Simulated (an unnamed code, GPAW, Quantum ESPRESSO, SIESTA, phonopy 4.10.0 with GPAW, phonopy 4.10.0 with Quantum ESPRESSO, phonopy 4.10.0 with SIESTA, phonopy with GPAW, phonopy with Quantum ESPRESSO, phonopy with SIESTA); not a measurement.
**AlSi3 (Pm-3m): modes at Γ in several programs**

Wanted: relaxed cell and Γ modes of AlSi3 (Pm-3m), from more than one program.

Calculated with Quantum ESPRESSO 7.5; DFT LDA, plane waves, GBRV ultrasoft pseudopotentials (first level).

This is a report of a sequence of runs, with most program output left out.

The structure was built from a prototype and need not be the compound's stable phase.

**1. The structure**

The structure is cubic, space group Pm-3m (No. 221). The conventional cell has a = 3.894 Å, b = 3.894 Å, c = 3.894 Å, α = 90.00°, β = 90.00°, γ = 90.00°. Nearest to Al lie 12 Si at 2.75 Å. Si has 4 Al at 2.75 Å and 8 Si at 2.75 Å nearest. Farther neighbours are not listed.

**2. A probe with smearing**

A cheap run with smearing and empty bands tells whether the crystal has a gap, which sets the smearing width and the k meshes later on.

This step: DFT LDA, scalar-relativistic, plane waves, PAW; PAW set soft_1 (unnamed code).

File input.yaml:

```yaml
crystal:
  lattice:
    - [3.89387599, 0.0, 0.0]
    - [0.0, 3.89387599, 0.0]
    - [0.0, 0.0, 3.89387599]
  atoms:
    - { symbol: Al, position: [0.0, 0.0, 0.0] }
    - { symbol: Si, position: [0.0, 0.5, 0.5] }
    - { symbol: Si, position: [0.5, 0.0, 0.5] }
    - { symbol: Si, position: [0.5, 0.5, 0.0] }
kpoints:
  mp_grid: { grid: [6, 6, 6] }
hamiltonian:
  xc: lda
  pseudopotentials: { kind: paw, paw: { folder: soft_1 }, xc_functional: pbe }
scf:
  occupations: { method: gaussian, width: 0.1 }
output:
  forces: true
  stress: true
  eigenvalues: true
```

The run is started by

```
> dft run input.yaml --threads 4 --pin off --max-ram 9216MiB --backend cpu --events-out ev --progress --plain --runs-dir out
```

The job ended after 2.3 s (4 threads of Intel Xeon at 2.70GHz, shared host; peak memory 0.3 GiB; 1.8 s of CPU time).

Worked out from the results:

- pressure: -2.750 GPa
- volume per atom: 14.76 Å³
- gap on the k-mesh: 0 eV

No gap opens on this mesh, so smearing is kept; the start stands at -2.8 GPa.

**3. The level's own cell, Quantum ESPRESSO LDA**

A level has its own equilibrium cell, which is sought here; levels that aren't relaxed below take the first one's cell. Plane waves with GBRV ultrasoft potentials: the basis doesn't move with the atoms and converges with the cutoff.

This step: DFT LDA, plane waves, GBRV ultrasoft pseudopotentials (Quantum ESPRESSO 7.5).

File relax.py:

```python
import os
import numpy as np
from ase.io import read, write
from ase.calculators.espresso import Espresso, EspressoProfile
from ase.constraints import FixSymmetry
from ase.optimize import BFGS
from ase.filters import FrechetCellFilter

def calculator(label):
    return Espresso(profile=EspressoProfile(command='mpirun -n 4 pw.x -nk 4', pseudo_dir=os.path.abspath('pseudo')), directory=label,
                    pseudopotentials={'Al': 'Al.upf', 'Si': 'Si.upf'}, kpts=(12, 12, 12),
                    input_data=dict(ecutwfc=54.0, ecutrho=324.0, occupations='smearing', smearing='fd', degauss=0.00735, conv_thr=1e-10,
                                    mixing_beta=0.7, electron_maxstep=200, tprnfor=True, tstress=True))

atoms = read('POSCAR')
atoms.set_constraint(FixSymmetry(atoms, symprec=1e-3))
atoms.calc = calculator('relax')
opt = BFGS(FrechetCellFilter(atoms), trajectory='relax.traj')
if not opt.run(fmax=0.002, steps=80):
    raise RuntimeError('relaxation not converged')
print('cell', atoms.cell.cellpar().round(4), 'volume per atom', round(atoms.get_volume() / len(atoms), 4))
```

File POSCAR:

```
Al Si
 1.0000000000000000
     3.8938759900000002    0.0000000000000000    0.0000000000000000
     0.0000000000000000    3.8938759900000002    0.0000000000000000
     0.0000000000000000    0.0000000000000000    3.8938759900000002
 Al  Si 
   1   3
Direct
  0.0000000000000000  0.0000000000000000  0.0000000000000000
  0.0000000000000000  0.5000000000000000  0.5000000000000000
  0.5000000000000000  0.0000000000000000  0.5000000000000000
  0.5000000000000000  0.5000000000000000  0.0000000000000000
```

The run is started by

```
> python relax.py
```

Hardware: 4 MPI ranks.

The steps of the relaxation:

```
step  energy less that of the first step (eV)  volume (Å³)
   1                                   0.0000        59.04
   2                                  -0.0029        58.87
   3                                  -0.0183        56.96
   4                                  -0.0183        57.04
```

```
conventional cell, symmetrised  before  after  change
                         a (Å)   3.894  3.849  -1.1 %
                         b (Å)   3.894  3.849  -1.1 %
                         c (Å)   3.894  3.849  -1.1 %
              volume (Å³/atom)   14.76  14.26  -3.4 %
```

The relaxed structure:

```cif
data_structure
_symmetry_space_group_name_H-M 'P 1'
_symmetry_Int_Tables_number 1
_cell_length_a 3.8493
_cell_length_b 3.8493
_cell_length_c 3.8493
_cell_angle_alpha 90.000
_cell_angle_beta 90.000
_cell_angle_gamma 90.000
_cell_volume 57.04
loop_
_atom_site_label
_atom_site_type_symbol
_atom_site_fract_x
_atom_site_fract_y
_atom_site_fract_z
_atom_site_occupancy
Al1 Al 0.00000 0.00000 0.00000 1
Si2 Si 0.00000 0.50000 0.50000 1
Si3 Si 0.50000 0.00000 0.50000 1
Si4 Si 0.50000 0.50000 0.00000 1
```

Worked out from the results:

```yaml
volume_per_atom: 14.26 Å³
```

The cutoff is raised for this step, since the stress converges more slowly than the forces and a low one would shrink the cell.

**4. Displaced cells, Quantum ESPRESSO LDA (own cell)**

At the zone centre all cells move alike, so single atoms of the unit cell are moved, by 0.02 Å along the few directions that symmetry leaves unlike.

File forces.py:

```python
import os
import numpy as np
from ase.io import read, write
from ase.calculators.espresso import Espresso, EspressoProfile
from glob import glob

def calculator(label):
    return Espresso(profile=EspressoProfile(command='mpirun -n 4 pw.x -nk 4', pseudo_dir=os.path.abspath('pseudo')), directory=label,
                    pseudopotentials={'Al': 'Al.upf', 'Si': 'Si.upf'}, kpts=(12, 12, 12),
                    input_data=dict(ecutwfc=40.0, ecutrho=240.0, occupations='smearing', smearing='fd', degauss=0.00735, conv_thr=1e-10,
                                    mixing_beta=0.7, electron_maxstep=200, tprnfor=True, tstress=False))

forces = []
for name in sorted(glob('POSCAR-*')):
    atoms = read(name, format='vasp')
    atoms.calc = calculator(name.replace('POSCAR', 'disp'))
    forces.append(atoms.get_forces())
    print(name, 'energy', round(atoms.get_potential_energy(), 6), 'eV  largest force', round(float(abs(forces[-1]).max()), 5), 'eV/A', flush=True)
np.save('forces.npy', np.array(forces))
```

File POSCAR:

```
Al Si
 1.0000000000000000
     3.8493105999999999    0.0000000000000000    0.0000000000000000
     0.0000000000000000    3.8493105999999999    0.0000000000000000
     0.0000000000000000    0.0000000000000000    3.8493105999999999
 Al  Si 
   1   3
Direct
  0.0000000000000000  0.0000000000000000  0.0000000000000000
  0.0000000000000000  0.5000000000000000  0.5000000000000000
  0.5000000000000000  0.0000000000000000  0.5000000000000000
  0.5000000000000000  0.5000000000000000  0.0000000000000000
```

File displace.py:

```python
import phonopy
from phonopy.interface.calculator import read_crystal_structure, write_supercells_with_displacements

cell, info = read_crystal_structure('POSCAR', interface_mode='vasp')
ph = phonopy.Phonopy(cell, supercell_matrix=[1, 1, 1], primitive_matrix='P')
ph.generate_displacements(distance=0.02)
write_supercells_with_displacements('vasp', ph.supercell, ph.supercells_with_displacements)
ph.save('phonopy_disp.yaml')
print(len(ph.supercells_with_displacements), 'displaced supercells of', len(ph.supercell), 'atoms')
```

The run is started by

```
> python displace.py
> python forces.py
```

Hardware: 4 MPI ranks.

The largest force components lie between 0.041 and 0.081 eV/Å. The forces are taken at 40 Ry, well under the cutoff of the relaxation, so they carry a larger basis error.

**5. From forces to phonons, Quantum ESPRESSO LDA (own cell)**

Forces over shifts give the constants, symmetry fills in the rest, and the drift of the forces is removed so that the acoustic modes vanish at Γ.

File phonons.py:

```python
import numpy as np
import phonopy

ph = phonopy.load('phonopy_disp.yaml', produce_fc=False, is_nac=False)
f = np.load('forces.npy')
ph.forces = f - f.mean(axis=1, keepdims=True)
ph.produce_force_constants()
ph.symmetrize_force_constants()
ph.run_qpoints([[0, 0, 0]])
print('THz', np.round(ph.qpoints.frequencies[0], 3))
ph.set_irreps([0, 0, 0], degeneracy_tolerance=0.05)
ph.show_irreps()
```

The run is started by

```
> python phonons.py
```

Worked out from the results:

```yaml
highest_optical_zone_centre_mode_no_lo_to_term: 297.1 cm⁻¹
lowest_optical_zone_centre_mode: -45.32 cm⁻¹
```

No LO-TO term; unit eigenvectors of the mass-weighted matrix. Modes at Γ, with each element's share of the kinetic energy (negative means imaginary):

```
mode  frequency (cm⁻¹)  symmetry  Al %  Si %
   1             -45.3       T1u    29    71
   2             -45.3       T1u    29    71
   3             -45.3       T1u    29    71
   4               0.0       T1u    24    76
   5               0.0       T1u    24    76
   6               0.0       T1u    24    76
   7              90.9       T2u     0   100
   8              90.9       T2u     0   100
   9              90.9       T2u     0   100
  10             297.1       T1u    47    53
  11             297.1       T1u    47    53
  12             297.1       T1u    47    53
```

Displacements in mode 3 (-45.3 cm⁻¹), the largest set to 1:
```
Al1 -0.67  0.10 -0.13
Si2  1.00  0.03 -0.03
Si3 -0.18 -0.15 -0.03
Si4 -0.18  0.03  0.19
```

Displacements in mode 12 (297.1 cm⁻¹), the largest set to 1:
```
Al1  0.00  0.05  1.00
Si2  0.00 -0.03 -0.68
Si3  0.00  0.02 -0.68
Si4  0.00 -0.03  0.40
```

The lowest optical mode at Γ is imaginary, 45i cm⁻¹.

**6. The level's own cell, GPAW LDA**

A level has its own equilibrium cell, which is sought here; levels that aren't relaxed below take the first one's cell. Plane waves don't move with the atoms and converge with the cutoff; the PAW setups add fixed atomic parts.

This step: DFT LDA, scalar-relativistic, plane waves, GPAW PAW setups (GPAW 26.7.0).

File relax.py:

```python
import os
import numpy as np
from ase.io import read, write
from gpaw import GPAW, PW, FermiDirac
from ase.constraints import FixSymmetry
from ase.optimize import BFGS
from ase.filters import FrechetCellFilter

def calculator(label):
    return GPAW(mode=PW(650), xc='LDA', kpts={'size': (12, 12, 12), 'gamma': True}, occupations=FermiDirac(0.1),
                convergence={'forces': 1e-4, 'density': 1e-7}, maxiter=200, txt=label + '.txt')

atoms = read('POSCAR')
atoms.set_constraint(FixSymmetry(atoms, symprec=1e-3))
atoms.calc = calculator('relax')
opt = BFGS(FrechetCellFilter(atoms), trajectory='relax.traj')
if not opt.run(fmax=0.002, steps=80):
    raise RuntimeError('relaxation not converged')
print('cell', atoms.cell.cellpar().round(4), 'volume per atom', round(atoms.get_volume() / len(atoms), 4))
```

POSCAR is that of step 4.

The run is started by

```
> mpirun -n 4 gpaw python relax.py
```

Hardware: 4 MPI ranks.

Step by step:

```
step  energy less that of the first step (eV)  volume (Å³)
   1                                   0.0000        57.04
   2                                   0.0000        57.06
   3                                  -0.0003        57.26
```

```
conventional cell, symmetrised  before  after  change
                         a (Å)   3.849  3.854  +0.1 %
                         b (Å)   3.849  3.854  +0.1 %
                         c (Å)   3.849  3.854  +0.1 %
              volume (Å³/atom)   14.26  14.32  +0.4 %
```

The relaxed structure:

```xyz
4
Lattice="3.8544 0.0000 0.0000 0.0000 3.8544 0.0000 0.0000 0.0000 3.8544" Properties=species:S:1:pos:R:3 pbc="T T T"
Al    0.0000    0.0000    0.0000
Si    0.0000    1.9272    1.9272
Si    1.9272    0.0000    1.9272
Si    1.9272    1.9272    0.0000
```

Worked out from the results:

```yaml
volume_per_atom: 14.32 Å³
```

Its volume is 0.4 % above that of the first level. The cutoff is raised for this step, since the stress converges more slowly than the forces and a low one would shrink the cell.

**7. Displaced cells, GPAW LDA (own cell)**

File forces.py:

```python
import os
import numpy as np
from ase.io import read, write
from gpaw import GPAW, PW, FermiDirac
from glob import glob
from ase.parallel import parprint, world

def calculator(label):
    return GPAW(mode=PW(500), xc='LDA', kpts={'size': (12, 12, 12), 'gamma': True}, occupations=FermiDirac(0.1),
                convergence={'forces': 1e-4, 'density': 1e-7}, maxiter=200, txt=label + '.txt')

forces = []
for name in sorted(glob('POSCAR-*')):
    atoms = read(name, format='vasp')
    atoms.calc = calculator(name.replace('POSCAR', 'disp'))
    forces.append(atoms.get_forces())
    parprint(name, 'energy', round(atoms.get_potential_energy(), 6), 'eV  largest force', round(float(abs(forces[-1]).max()), 5), 'eV/A', flush=True)
if world.rank == 0:
    np.save('forces.npy', np.array(forces))
```

File POSCAR:

```
Al Si
 1.0000000000000000
     3.8544196000000017    0.0000000000000000    0.0000000000000000
     0.0000000000000000    3.8544196000000017    0.0000000000000000
     0.0000000000000000    0.0000000000000000    3.8544196000000017
 Al  Si 
   1   3
Direct
  0.0000000000000000  0.0000000000000000  0.0000000000000000
  0.0000000000000000  0.5000000000000000  0.5000000000000000
  0.5000000000000000  0.0000000000000000  0.5000000000000000
  0.5000000000000000  0.5000000000000000  0.0000000000000000
```

displace.py is that of step 4.

The run is started by

```
> python displace.py
> mpirun -n 4 gpaw python forces.py
```

Hardware: 4 MPI ranks.

Worked out from the results:

- net force left over, by displaced cell: 0, 0 eV/Å

The largest force components lie between 0.041 and 0.080 eV/Å.

**8. Force constants by phonopy, GPAW LDA (own cell)**

phonons.py is that of step 5.

The run is started by

```
> python phonons.py
```

Numbers from this step:

```yaml
highest_optical_zone_centre_mode_no_lo_to_term: 296.3 cm⁻¹
lowest_optical_zone_centre_mode: -45.11 cm⁻¹
```

No LO-TO term; unit eigenvectors of the mass-weighted matrix. Modes at Γ, with each element's share of the kinetic energy (negative means imaginary):

```
mode  frequency (cm⁻¹)  symmetry  Al %  Si %
   1             -45.1       T1u    29    71
   2             -45.1       T1u    29    71
   3             -45.1       T1u    29    71
   4               0.0       T1u    24    76
   5               0.0       T1u    24    76
   6               0.0       T1u    24    76
   7              89.0       T2u     0   100
   8              89.0       T2u     0   100
   9              89.0       T2u     0   100
  10             296.3       T1u    47    53
  11             296.3       T1u    47    53
  12             296.3       T1u    47    53
```

The highest optical mode goes from 297.1 cm⁻¹ in the first level to 296.3 cm⁻¹, in a cell 0.4 % larger.

**9. The two compared: Quantum ESPRESSO LDA GBRV ultrasoft 40 (own cell) and GPAW LDA 500 (own cell)**

Modes are matched by rank at each shared wavevector, so modes of unlike symmetry can be paired where their order differs.

Worked out from the results:

```yaml
root_mean_square_difference: 1.18 cm⁻¹
largest_difference: 1.9 cm⁻¹
```

Mode numbers are those of the first run; the acoustic modes at Γ are left out. Frequencies side by side, by row:

```
q (reciprocal lattice)  mode  Quantum ESPRESSO LDA GBRV ultrasoft 40 (own cell) (cm⁻¹)  GPAW LDA 500 (own cell) (cm⁻¹)
                 0 0 0     1                                                    -45.32                          -45.11
                 0 0 0     2                                                    -45.32                          -45.11
                 0 0 0     3                                                    -45.32                          -45.11
                 0 0 0     7                                                     90.93                           89.03
                 0 0 0     8                                                     90.93                           89.03
                 0 0 0     9                                                     90.93                           89.03
                 0 0 0    10                                                     297.1                           296.3
                 0 0 0    11                                                     297.1                           296.3
                 0 0 0    12                                                     297.1                           296.3
```

The largest difference on the solved modes is 1.90 cm⁻¹, 0.64 % of the first level's highest frequency.

**10. Forces on displaced atoms, SIESTA LDA DZP**

Strictly confined atomic orbitals (DZP) keep the basis small; forces then carry an error of the basis and a ripple from the real-space grid.

This step: DFT LDA, numerical atomic orbitals (DZP), PseudoDojo norm-conserving pseudopotentials converted to PSML (SIESTA 5.4.2).

File forces.py:

```python
import os
import numpy as np
from ase.io import read, write
from ase.units import Rydberg
from ase.calculators.siesta import Siesta
from ase.calculators.siesta.parameters import Species
from glob import glob

def calculator(label):
    return Siesta(label='siesta', directory=label, command='mpirun -n 4 siesta < PREFIX.fdf > PREFIX.out', xc='PW92', basis_set='DZP',
                  energy_shift=0.002 * Rydberg, mesh_cutoff=800 * Rydberg, spin='non-polarized', pseudo_path=os.path.abspath('pseudo'), symlink_pseudos=True,
                  species=[Species(symbol=e, basis_set='DZP', pseudopotential=e + '.psml') for e in ['Al', 'Si']],
                  fdf_arguments={'kgrid.MonkhorstPack': ['12 0 0 0.0', '0 12 0 0.0', '0 0 12 0.0'], 'SCF.DM.Tolerance': 1e-6, 'MaxSCFIterations': 200, 'SCF.MustConverge': True,
                                 'ElectronicTemperature': '0.1 eV', 'SCF.Mixer.Weight': 0.2, 'SCF.Mixer.History': 8, 'Diag.ParallelOverK': True,
                                 'Grid.CellSampling': ['0.5 0.5 0.0', '0.5 0.0 0.5', '0.0 0.5 0.5']})

forces = []
for name in sorted(glob('POSCAR-*')):
    atoms = read(name, format='vasp')
    atoms.calc = calculator(name.replace('POSCAR', 'disp'))
    forces.append(atoms.get_forces())
    print(name, 'energy', round(atoms.get_potential_energy(), 6), 'eV  largest force', round(float(abs(forces[-1]).max()), 5), 'eV/A', flush=True)
np.save('forces.npy', np.array(forces))
```

File POSCAR:

```
Al Si
 1.0000000000000000
     3.8493105999999999    0.0000000000000000    0.0000000000000000
     0.0000000000000000    3.8493105999999999    0.0000000000000000
     0.0000000000000000    0.0000000000000000    3.8493105999999999
 Al  Si 
   1   3
Direct
  0.0000000000000000  0.0000000000000000  0.0000000000000000
  0.0000000000000000  0.5000000000000000  0.5000000000000000
  0.5000000000000000  0.0000000000000000  0.5000000000000000
  0.5000000000000000  0.5000000000000000  0.0000000000000000
```

displace.py is that of step 7.

The run is started by

```
> python displace.py
> python forces.py
```

Numbers from this step:

```yaml
net_force_left_over_by_displaced_cell: 1.00e-5, 0 eV/Å
```

The largest force components lie between 0.044 and 0.086 eV/Å.

**11. Force constants by phonopy, SIESTA LDA DZP**

phonons.py is that of step 8.

The run is started by

```
> python phonons.py
```

Numbers from this step:

```
highest optical zone-centre mode (no LO-TO term) : 304.8 cm⁻¹
lowest optical zone-centre mode                  : -41.45 cm⁻¹
```

No LO-TO term; unit eigenvectors of the mass-weighted matrix. The modes at Γ (shares of kinetic energy by element, %) (negative means imaginary):

```
mode  frequency (cm⁻¹)  symmetry  Al %  Si %
   1             -41.5       T1u    29    71
   2             -41.5       T1u    29    71
   3             -41.5       T1u    29    71
   4               0.0       T1u    24    76
   5               0.0       T1u    24    76
   6               0.0       T1u    24    76
   7              97.7       T2u     0   100
   8              97.7       T2u     0   100
   9              97.7       T2u     0   100
  10             304.8       T1u    47    53
  11             304.8       T1u    47    53
  12             304.8       T1u    47    53
```

Displacements in mode 3 (-41.5 cm⁻¹), the largest set to 1:
```
Al1  0.12  0.06 -0.67
Si2 -0.18  0.02 -0.18
Si3  0.03 -0.08 -0.18
Si4  0.03  0.02  1.00
```

Displacements in mode 9 (97.7 cm⁻¹), the largest set to 1:
```
Al1  0.00  0.00  0.00
Si2  0.00 -0.41 -0.81
Si3  1.00  0.00  0.81
Si4 -1.00  0.41  0.00
```

The highest optical mode goes from 297 cm⁻¹ in the first level to 305 cm⁻¹ in the same cell.

(Part 1 of 2 ends here.)

[Host names and launcher messages were left out of these logs when they were recorded.]

[Logs are printed without paths, hosts, clocks, repeated set-up lines and the standing remarks that a program may print on its own settings, such as how far it seeks lower states.]

[Hosts, paths, dates, database ids (printed as entryN), source tags and the programs' standing remarks are cut or masked in the printed files.]
